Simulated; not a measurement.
# BC3 (honeycomb, ordered): band gap by G0W0 on PBE

How far does one-shot GW move the PBE gap of BC3 (honeycomb, ordered)?

Main program and level: unnamed code; PBE, then G0W0 on it, plane waves, PAW.

In doubt: masses and optical values from hybrid runs of this build are listed as unsure (in some of the runs), which bears on the screening that GW takes from such a start.

### Step 1. Set-up

The cell holds 8 atoms: 2 B and 6 C. Its edges and angles: a = 5.171 Å, b = 5.171 Å, c = 23.200 Å, α = 90.0°, β = 90.0°, γ = 120.0°. Vacuum lies along c.

The structure was relaxed with PBE. The runs that relaxed it are not among those shown. The Coulomb interaction is cut off across the vacuum.

### Step 2. The PBE band structure

Levels along a band path and on the mesh show where this functional puts the band edges.

This step: DFT, PBE, plane waves, PAW; PAW set soft_1.

input.yaml reads:

```yaml
crystal:
  lattice:
    - [5.1713065328, 0.0, 0.0]
    - [-2.5856532664, 4.4784828281, 0.0]
    - [0.0, 0.0, 23.2]
  atoms:
    - { symbol: B, position: [0.3333333333, 0.6666666667, 0.5] }
    - { symbol: B, position: [0.6666666667, 0.3333333333, 0.5] }
    - { symbol: C, position: [0.1586495647, 0.3172991293, 0.5] }
    - { symbol: C, position: [0.3172991293, 0.1586495647, 0.5] }
    - { symbol: C, position: [0.1586495647, 0.8413504353, 0.5] }
    - { symbol: C, position: [0.8413504353, 0.1586495647, 0.5] }
    - { symbol: C, position: [0.6827008707, 0.8413504353, 0.5] }
    - { symbol: C, position: [0.8413504353, 0.6827008707, 0.5] }
  periodic: [true, true, false]
kpoints:
  mp_grid: { grid: [6, 6, 1] }
  band_path:
    path:
      - [0, 0, 0]
      - [0.5, 0, 0]
      - [0.3333333333333, 0.3333333333333, 0]
      - [0, 0, 0]
    npoints: 10
hamiltonian:
  xc: pbe
  pseudopotentials: { kind: paw, paw: { folder: soft_1 } }
scf:
  occupations: { method: fermi_dirac, width: 0.02 }
  n_extra_bands: 6
output:
  eigenvalues: true
  write_density: true
  write_potential: true
  elf: true
  volumetric_format: npy
```

Launch:

```
$ dft run input.yaml --threads 4 --pin off --max-ram 17510MiB --backend cpu --events-out ev --progress --plain --runs-dir out
```

Numbers of over 12 decimals in the logs are rounded to 6 here.

Output:

```text
scf.n_extra_bands = 6 over 15 filled bands (N_el = 30.0): the run solves 21 bands
Engine: dft, aarch64-unknown-linux-gnu
Pseudopotentials: kind: paw
Pseudopotential: B, paw, valence charge 3, recommended cutoff 420 eV (normal), soft_1/B.paw
Pseudopotential: C, paw, valence charge 4, recommended cutoff 420 eV (normal), soft_1/C.paw
Functional definition: PBE
  parameter kappa = 0.804
  parameter beta = 0.066725
  exchange = pbe_x(kappa = kappa, mu = beta*pi^2/3)
  correlation = pbe_c(beta = beta)
Crystal: 8 atoms, lattice volume = 537.303 Å³
Basis set: ecut = 420 eV, 10475 PW (Γ)
Bands: 21, of which v1, the nominal top of the filled ones, is band 15 counted from 1 (14 counted from 0)
Symmetry: 24 space group operations
Space group: P6/mmm (ITA 191), of the structure as read, at distance tolerance 8.1e-5 Å
k-points: 7 of 36
Non-local potential: B, projectors of the file, l = 0: 2, l = 1: 2, l = 2: 1
Non-local potential: C, projectors of the file, l = 0: 2, l = 1: 2, l = 2: 1
PAW form: soft (Blöchl's): semilocal exchange-correlation on the pseudo side does not see the compensation charge
PAW one-centre angular grid: B, 110 points (default); XC on 64 Gauss nodes
PAW one-centre angular grid: C, 110 points (default); XC on 64 Gauss nodes
Initial density: superposition of atomic densities (neutral atoms: chi_scale 0, normalization atom)
Initial wavefunctions: pseudopotential atomic-orbital guess
Functional: x = pbe(κ = 0.804, μ = 0.219515), c = pbe(β = 0.066725)
SCF iter   1: F=—  HF=-1821.839521 eV  |F-HF|=—  |Δ(HF+E_count)|=         —  Δρ=5.03e-2  dr2=1.38e1  ethr=3.10e-3  ⟨swp⟩=13.0  Hψ=1247  notcnv=0
preconditioner: auto → Resta (q_TF=auto, 1.687 Å⁻¹)  ε∞=1.4  [insulator: Δε(μ)=1.816 eV  Ē_g=13.271 eV  σ=0.020 eV  W_gap=1.00  n_scr=54 (ndim 8)  ℏωp=8.8 eV  f_vac=0.786  D(μ)=0.00/eV (n_scr^D=0)  ε∞_Penn≈1.4  vacuum switching on, ρ_ref=1.3e-2 e/Å³]
SCF iter   2: F=—  HF=-1816.650609 eV  |F-HF|=—  |Δ(HF+E_count)|=    5.19e0  Δρ=2.02e-2  dr2=1.84e0  ethr=3.10e-3  ⟨swp⟩=5.3  Hψ=490  notcnv=0  defer=11
SCF iter   3: F=—  HF=-1816.017323 eV  |F-HF|=—  |Δ(HF+E_count)|=   6.33e-1  Δρ=5.02e-3  dr2=1.96e-1  ethr=3.10e-3  ⟨swp⟩=4.3  Hψ=374  notcnv=0  defer=9
SCF iter   4: F=—  HF=-1815.963012 eV  |F-HF|=—  |Δ(HF+E_count)|=   5.43e-2  Δρ=1.72e-3  dr2=5.94e-3  ethr=6.55e-4  ⟨swp⟩=3.9  Hψ=382  notcnv=0  defer=8
SCF iter   5: F=—  HF=-1815.965042 eV  |F-HF|=—  |Δ(HF+E_count)|=   2.03e-3  Δρ=1.86e-4  dr2=1.31e-4  ethr=1.98e-5  ⟨swp⟩=4.0  Hψ=384  notcnv=0  defer=8
SCF iter   6: F=—  HF=-1815.965081 eV  |F-HF|=—  |Δ(HF+E_count)|=   3.91e-5  Δρ=2.62e-5  dr2=3.43e-6  ethr=4.35e-7  ⟨swp⟩=2.4  Hψ=266  notcnv=0  defer=8
SCF iter   7: F=—  HF=-1815.965034 eV  |F-HF|=—  |Δ(HF+E_count)|=   4.70e-5  Δρ=3.73e-6  dr2=1.20e-7  ethr=1.14e-8  ⟨swp⟩=3.0  Hψ=326  notcnv=0  defer=8
SCF iter   8: F=-1815.965034 eV  HF=-1815.965034 eV  |F-HF|=1.49e-10  |Δ(HF+E_count)|=   2.19e-8  Δρ=7.60e-7  dr2=4.92e-9  ethr=3.33e-10  ⟨swp⟩=20.6  Hψ=1105  notcnv=0
SCF 1 converged in 8 iterations: F = -1815.965034 eV  dr2 = 4.92e-9
  greatest PAW one-centre occupation: 0.677 electrons in one spin orbital (limit 2), on the C atom at site 7 (counted from 0), in its partial waves of l = 0
NSCF: frozen V_eff on 31 k-points
WARN: The output density's exchange-correlation potential varies sharply where the density is thin. Do not read a vacuum level from v_tot or v_xc, or from such a field of the output density. On a cell that repeats whose density bears no net charge and no dipole along the vacuum's axis use v_es (v_loc + v_h of the components); under efield.dipole_correction with no amplitude use v_es + v_field, which holds any externa [...]
SCF converged after 8 iterations
Free energy (F): -1815.965034 eV
Harris-Foulkes:  -1815.965034 eV  (|F-HF|=1.49e-10)
Internal energy: -1815.965034 eV  (E = F + TS)
E sigma→0 (E₀):  -1815.965034 eV
Fermi energy:    -5.237775 eV
--- Per-component energies (eV) ---
  E_band       = -358.061038
  E_kinetic    = 620.720393
  E_local      = -19127.992748  (includes V_loc(G=0)·N_el)
  E_nonlocal   = 159.800965
  E_hartree    = 9230.565405
  E_xc         = -344.527337
  E_vxc        = -420.014290  (∫ρ·V_xc dr)
  E_paw        = -756.480467  (= ΣΔE_a)
  E_vpaw       = -51.702111  (= ΣTr[D̂ρ^β])
  E_aug_tail   = 0.000114  (compensation charges beyond the density's cutoff)
  E_ewald      = 8401.948641
  E_smearing   = -0.000000  (= −TS)
  E_closure    = 0.000000  (closes the sum)
  Σ components = -1815.965034   (vs F -1815.965034, Δ=0.00e0)
--- Band table (eV; the first three rows and the last of 7) ---
  k-point 0: bands = [... 11 lower, -6.2283, -6.2283, -5.5632, -5.5632, -3.7153, -1.9695 (-1.9695°), -1.9695 (-1.9695°), -1.3305 (-1.3305°), ... 2 higher]
  k-point 1: bands = [... 11 lower, -6.6965, -6.3033, -6.1126, -5.8241, -4.2660, -1.7463 (-1.7462°), -1.2035 (-1.2034°), -0.6906 (-0.6912°), ... 2 higher]
  k-point 2: bands = [... 11 lower, -7.6939, -7.4909, -6.4398, -6.4051, -4.7505, -1.2801, -0.5338 (-0.5337°), -0.0763 (-0.0768°), ... 2 higher]
  k-point 6: bands = [... 11 lower, -7.9936, -7.9936, -7.8999, -7.8999, -3.1203, -3.1203, 1.5322 (1.5318°), 1.5593, ... 2 higher]
  ° read free of the cell's end (the report's vacuum.weakly_bound_levels)
```

Wall time 3.7 s (4 threads of Arm Neoverse V2, shared host); peak memory 0.74 GiB.

Numbers from this step:

- filled bands: 15
- gap: 0.6589 eV
- valence top at: Γ
- conduction bottom at: M
- least direct gap: 1.536 eV
- cell height: 23.2 Å
- thickness between outer atoms: 0 Å
- ionisation potential (top face): 5.563 eV
- electron affinity (top face): 4.904 eV

Over mesh and path the gap is 0.659 eV, from k = Γ to k = (0.500, 0.000, 0.000). The least direct gap found is 1.536 eV, at k = (0.200, 0.000, 0.000). The program's warnings for this run: xc potential rough in thin density.

Electronic bands along the path, in eV, zero at the top of the highest nominally filled band:

```
  point  band 12  band 13  band 14  band 15  band 16  band 17  band 18  band 19
      Γ    -0.67    -0.67     0.00     0.00     1.85     3.59     3.59     4.23
halfway    -1.61    -1.17    -0.81    -0.54     1.01     4.05     4.71     5.13
      M    -2.82    -2.31    -1.22    -0.94     0.66     4.53     5.37     6.50
halfway    -2.70    -2.57    -1.62    -1.57     1.38     3.54     6.51     6.65
      K    -2.43    -2.43    -2.34    -2.34     2.44     2.44     7.10     7.12
halfway    -1.70    -1.39    -1.15    -0.80     1.20     3.62     5.28     5.59
      Γ    -0.67    -0.67     0.00     0.00     1.85     3.59     3.59     4.23
```

ELF in the ca plane at fractional y = 0.317, with atoms of B and C within 0.2 Å of it. It is the smooth field of the valence electrons, not physical close to the nuclei.

Ten even steps from '0' (0.00) to '9' (0.89), each cell a mean:
```
00000000000000000013566653100000000000000000
00000000000000000013678863100000000000000000
00000000000000000014799974100000000000000000
00000000000000000012455542100000000000000000
00000000000000000001200021000000000000000000
00000000000000000012455542100000000000000000
00000000000000000014799974100000000000000000
00000000000000000013678863100000000000000000
00000000000000000013567653100000000000000000
00000000000000000024688864200000000000000000
00000000000000000125765675210000000000000000
00000000000000000135631365310000000000000000
00000000000000000125665675210000000000000000
00000000000000000024688864200000000000000000
```
Columns run along c (16.0 Å, from fractional 0.16 to 0.84 of the cell), rows up along a (5.2 Å). Atoms in or near the plane, at fractional coordinates: B at (0.50, 0.67), C at (0.50, 0.16).

Valence density in the ca plane at fractional y = 0.317, with atoms of B and C within 0.2 Å of it. It is the smooth field of the valence electrons, not physical close to the nuclei.

Values in e/Å³, 8 rows by 16 columns, each cell a mean:
```
0.0 0.0 0.0 0.0 0.0 0.0 0.0 0.4 0.7 0.1 0.0 0.0 0.0 0.0 0.0 0.0
0.0 0.0 0.0 0.0 0.0 0.0 0.0 0.4 0.7 0.1 0.0 0.0 0.0 0.0 0.0 0.0
0.0 0.0 0.0 0.0 0.0 0.0 0.0 0.3 0.5 0.1 0.0 0.0 0.0 0.0 0.0 0.0
0.0 0.0 0.0 0.0 0.0 0.0 0.0 0.4 0.7 0.1 0.0 0.0 0.0 0.0 0.0 0.0
0.0 0.0 0.0 0.0 0.0 0.0 0.0 0.4 0.6 0.1 0.0 0.0 0.0 0.0 0.0 0.0
0.0 0.0 0.0 0.0 0.0 0.0 0.0 0.5 1.0 0.1 0.0 0.0 0.0 0.0 0.0 0.0
0.0 0.0 0.0 0.0 0.0 0.0 0.0 0.7 1.3 0.1 0.0 0.0 0.0 0.0 0.0 0.0
0.0 0.0 0.0 0.0 0.0 0.0 0.0 0.6 1.1 0.1 0.0 0.0 0.0 0.0 0.0 0.0
```
Columns run along c (16.0 Å, from fractional 0.16 to 0.84 of the cell), rows up along a (5.2 Å). Atoms in or near the plane, at fractional coordinates: B at (0.50, 0.67), C at (0.50, 0.16).

### Step 3. G0W0 on the 3×3×1 mesh

G0W0 replaces the xc potential by a self-energy built once from the orbitals of the start. Levels are corrected in the window of bands that the input names, at points of the mesh.

This step: G0W0 on PBE, plane waves, PAW; PAW set soft_1.

input.yaml, the sections that differ from step 2:

```yaml
kpoints:
  mp_grid: { grid: [3, 3, 1] }
scf:
  occupations: { method: fixed }
  convergence: { dr2_threshold: 1.0e-10 }
gw:
  n_empty_bands: 368
  ecut_chi: 45.0
  qp_bands: [v2, c2]
  qp_kpoints: band_edges
  screening: { model: contour_deformation }
# crystal, hamiltonian: as in step 2
# output: removed
```

Output:

```text
[...]
Crystal: 8 atoms, lattice volume = 537.303 Å³
Basis set: ecut = 420 eV, 10475 PW (Γ)
Bands: 23, of which v1, the nominal top of the filled ones, is band 15 counted from 1 (14 counted from 0)
Symmetry: 24 space group operations
[...]
k-points: 3 of 9
[...]
SCF iter   1: F=—  HF=-1821.792577 eV  |F-HF|=—  |Δ(HF+E_count)|=         —  Δρ=5.04e-2  dr2=1.39e1  ethr=3.10e-3  ⟨swp⟩=5.3  Hψ=391  notcnv=0  defer=17
[...]
SCF iter  10: F=-1815.872097 eV  HF=-1815.872097 eV  |F-HF|=1.43e-11  |Δ(HF+E_count)|=  5.96e-11  Δρ=1.58e-8  dr2=1.10e-12  ethr=1.00e-12  ⟨swp⟩=22.0  Hψ=634  notcnv=0
SCF 1 converged in 10 iterations: F = -1815.872097 eV  dr2 = 1.10e-12
[...]
NSCF: frozen V_eff on 3 k-points
G₀W₀ screening: q 1/3
[... further progress lines ...]
[...]
SCF converged after 10 iterations
Free energy (F): -1815.872097 eV
[...]
Internal energy: -1815.872097 eV  (E = F + TS)
E sigma→0 (E₀):  -1815.872097 eV
Fermi energy:    -5.539736 eV
[...]
--- Band table (eV) ---
  k-point 0: bands = [... 11 lower, -6.1898, -6.1898, -5.5397, -5.5397, -3.7185, -1.9403 (-1.9403°), -1.9403 (-1.9403°), -1.3209 (-1.3209°), ... 4 higher]
  k-point 1: bands = [... 11 lower, -7.6653, -7.4723, -6.4026, -6.3862, -4.7424, -1.2471, -0.5207 (-0.5206°), -0.0705 (-0.0710°), ... 4 higher]
  k-point 2: bands = [... 11 lower, -7.9788, -7.9788, -7.8771, -7.8771, -3.0985, -3.0985, 1.5414 (1.5410°), 1.5635 (1.5630°), ... 4 higher]
  ° read free of the cell's end (the report's vacuum.weakly_bound_levels)
--- G₀W₀: contour deformation, 7 samples at zero and on the imaginary axis and 1 off it, 9 q-points, 368 empty bands' worth ---
  eigenvalues of the whole cell's RPA ε∞ on this k-mesh (on a slab, of 1 + 4πα/V) = 1.0864, 4.4802, 4.4802; static W/v taken at q = 0 is 0.478917
  gw.qp_kpoints: band_edges: 3 of 3 stored k-points solved, in 1 pass; an edge of the gap read off the rows below is read off those points alone
  `?` marks the rows in doubt; gw_qp.tsv's column doubts and the gw_qp event give each row's grounds
    ik  band        ε_KS         Σx   Σc(E_QP)       V_xc       Z   E_QP_lin       E_QP  E_QP is
     0    14     -5.5397   -20.8036     3.6094   -17.1613  0.6676    -5.5726    -5.5725  root
     0    15     -5.5397   -20.8036     3.6094   -17.1613  0.6676    -5.5726    -5.5725  root
     0    16     -3.7185    -6.2721    -4.5988   -11.5940  0.6278    -2.9527    -2.9953  root
     0    17     -1.9403    -8.1370    -4.0427   -13.1338  0.6502    -0.9213    -0.9863  root
     1    14     -6.4026   -15.4776     1.7188   -13.7049  0.6595    -6.4566    -6.4565  root
     1    15     -6.3862   -20.7134     3.8271   -16.7978  0.6536    -6.4753    -6.4748  root
     1    16     -4.7424    -7.6745    -3.4743   -11.8910  0.6678    -3.9517    -4.0001  root
     1    17     -1.2471    -8.4053    -4.5333   -14.0140  0.6593    -0.0628    -0.1717  root ?
     2    14     -7.8771   -14.6946     2.0666   -12.4529  0.6452    -8.0540    -8.0521  root
     2    15     -7.8771   -14.6946     2.0666   -12.4529  0.6452    -8.0540    -8.0521  root
     2    16     -3.0985    -8.3905    -3.8736   -13.1319  0.6495    -2.1681    -2.2308  root
     2    17     -3.0985    -8.3905    -3.8736   -13.1319  0.6495    -2.1681    -2.2308  root
```

It took 21 s on 4 threads; peak memory 2.1 GiB; 80 s of CPU time.

This step gave:

```yaml
bands_summed: 383
plane_waves_in_the_screening_matrix: 355
q_points_in_the_mesh: 9
g0w0_gap_over_the_corrected_points: 1.572 eV
k_of_the_valence_top: 0, 0, 0
k_of_the_conduction_bottom: 0, 0.3333, 0
starting_gap_on_the_mesh: 0.7973 eV
z_at_the_valence_top: 0.6676
z_at_the_conduction_bottom: 0.6678
least_direct_g0w0_gap_over_the_corrected_points: 2.456 eV
```

Over all 3 irreducible mesh points the G0W0 gap is 1.572 eV, from k = Γ to k = (0.000, 0.333, 0.000). The PBE gap of this run on the mesh is 0.797 eV. The two states that bound the G0W0 gap lie that far apart at the start, so the correction of the gap is 1.572 − 0.797 = +0.775 eV. The start of this run differs from the step before in mesh (6×6×1 and 3×3×1). The program marks 1 of the 12 corrected levels as in doubt (energies apart), neither edge state among them.

Labels follow the order of the start: v1 is the top filled band, c1 the lowest empty one; levels that stay degenerate share a row, the window can cut a multiplet, doubted levels are not marked in this list, bands outside the window were not corrected, and the list may be a part of the corrected levels. Levels before and after the correction, in eV, zero at the valence-band top of each column:

```
           conduction bottom  valence top
Kohn-Sham               0.80         0.00
     G0W0               1.57         0.00
```

```
                    level  occupation  energy (eV)
Kohn-Sham         Γ v2-v1           2        0.000
Kohn-Sham            Γ c1           0        1.821
Kohn-Sham            Γ c2           0        3.599
Kohn-Sham  (0 0.333 0) v2           2       -0.863
Kohn-Sham  (0 0.333 0) v1           2       -0.846
Kohn-Sham  (0 0.333 0) c1           0        0.797
Kohn-Sham  (0 0.333 0) c2           0        4.293
     G0W0         Γ v2-v1           2        0.000
     G0W0            Γ c1           0        2.577
     G0W0            Γ c2           0        4.586
     G0W0  (0 0.333 0) v2           2       -0.884
     G0W0  (0 0.333 0) v1           2       -0.902
     G0W0  (0 0.333 0) c1           0        1.572
     G0W0  (0 0.333 0) c2           0        5.401
```

The parts of the quasiparticle energy for the two states that bound the G0W0 gap, in eV on the run's own scale (QP = start + Σx + Σc − Vxc, with Σc at the quasiparticle energy):

```
             edge                      k  band   start       Σx      Σc      Vxc      Z      QP
      valence top                      Γ    14  −5.540  −20.804   3.609  −17.161  0.668  −5.572
conduction bottom  (0.000, 0.333, 0.000)    16  −4.742   −7.675  −3.474  −11.891  0.668  −4.000
```

### Step 4. The runs together

Each gap is the least one over the points named; times are wall times on shared hosts, not benchmarks. A G0W0 time includes the run's own self-consistent start. Rows marked * are further runs, not shown as steps, whose inputs differ from the G0W0 step on the same start in the columns given; solver thresholds can differ too. Rows marked ? have an edge level that the program doubts. Symmetry makes (0.500, 0.000, 0.000) and (0.000, -0.500, 0.000) one point.

```
     level   mesh       files, cutoff  bands summed, screening                         points  gap (eV)  valence top       conduction bottom  least direct gap (eV)   time
       PBE  6×6×1  soft_1 PAW, 420 eV                        -                  mesh and path     0.659            Γ   (0.500, 0.000, 0.000)                  1.536  3.7 s
G0W0@PBE*?  3×3×1  soft_1 PAW, 420 eV              75, 13.5 eV  all 3 irreducible mesh points     1.975            Γ   (0.000, 0.333, 0.000)                  2.433  3.7 s
 G0W0@PBE*  3×3×1  soft_1 PAW, 420 eV               186, 27 eV  all 3 irreducible mesh points     1.679            Γ   (0.000, 0.333, 0.000)                  2.406  7.8 s
  G0W0@PBE  3×3×1  soft_1 PAW, 420 eV               383, 45 eV  all 3 irreducible mesh points     1.572            Γ   (0.000, 0.333, 0.000)                  2.456   21 s
 G0W0@PBE*  3×3×1  soft_1 PAW, 420 eV             691, 67.5 eV  all 3 irreducible mesh points     1.647            Γ   (0.000, 0.333, 0.000)                  2.507   66 s
 G0W0@PBE*  6×6×1  soft_1 PAW, 420 eV               186, 27 eV  all 7 irreducible mesh points     1.806            Γ  (0.000, -0.500, 0.000)                  2.559   31 s
```

### Step 5. What came out

```
PBE gap over mesh and path                      : 0.659 eV, from k = Γ to k = (0.500, 0.000, 0.000)
G0W0@PBE gap over all 3 irreducible mesh points : 1.572 eV, from k = Γ to k = (0.000, 0.333, 0.000)
GW settings                                     : 3×3×1 mesh, 368 empty bands, screening to 45 eV, PAW set soft_1 files
known limits                                    : finite bands, screening cutoff and k mesh; no spin-orbit coupling in G0W0; screening cutoff under 40 eV in some runs
```

Over all 3 irreducible mesh points the G0W0 gap is 1.572 eV, from k = Γ to k = (0.000, 0.333, 0.000). The PBE gap of this run on the mesh is 0.797 eV. The two states that bound the G0W0 gap lie that far apart at the start, so the correction of the gap is 1.572 − 0.797 = +0.775 eV. The valence state moves by −5.572 − (−5.540) = −0.032 eV and the conduction state by −4.000 − (−4.742) = +0.742 eV, on the run's own scale; how far single levels stand from their limit in bands is not shown. Over mesh and path, PBE puts the conduction bottom at k = (0.500, 0.000, 0.000), where no G0W0 correction was computed. The G0W0 gap over the whole zone is therefore not known from this run; at its settings it can only be equal to or under the 1.572 eV found, and no correction is carried over from another point. For the start itself the gap is 0.659 eV over mesh and path and 0.797 eV on the mesh of the G0W0 run, in runs that differ in mesh (6×6×1 and 3×3×1). From 75 bands and 13.5 eV to 691 bands and 67.5 eV the gap moves by 1.647 − 1.975 = −0.328 eV (rung by rung 1.975, 1.679, 1.572, 1.647 eV); bands and screening cutoff rise together, so their parts are not told apart. The gap turns back along the series (1.975, 1.679, 1.572, 1.647 eV), so no line is drawn and the limit is not known. With the 6×6×1 mesh in place of the 3×3×1 mesh and all else as in the G0W0@PBE row with 186 bands, the gap differs by 1.806 − 1.679 = +0.127 eV, and that of the start by 0.659 − 0.797 = −0.138 eV; an edge lies at another k point, so this need not be the shift of one pair of states. G0W0 on other starts in this series, not shown as steps and not all at these settings: 2.596 eV on HSE06 (3×3×1, soft_1 PAW, 186 bands, 27 eV). For the G0W0 step: the program marks 1 of the 12 corrected levels as in doubt (energies apart), neither edge state among them. The G0W0 runs are scalar-relativistic. G0W0 is shown with one set of atomic data (soft_1 PAW), so the error from the files is not known here. A screening cutoff under 40 eV is crude: G0W0@PBE with 75 bands at 13.5 eV and G0W0@PBE with 186 bands at 27 eV.

[Paths, hosts, dates, memory and timing lines, banners, echoed tables and standing remarks are left out of the program output.]

[Logs are printed without paths, hosts, clocks, repeated set-up lines and the standing remarks that a program may print on its own settings, such as how far it seeks lower states.]

[Runs of the session that timed out or met a known fault of the program may be left out.]

[Cells called generated may have been cut or substituted from an entry of the Crystallography Open Database or the Materials Project.]

[Hosts, paths, dates, database ids (printed as entryN), source tags and the programs' standing remarks are cut or masked in the printed files.]
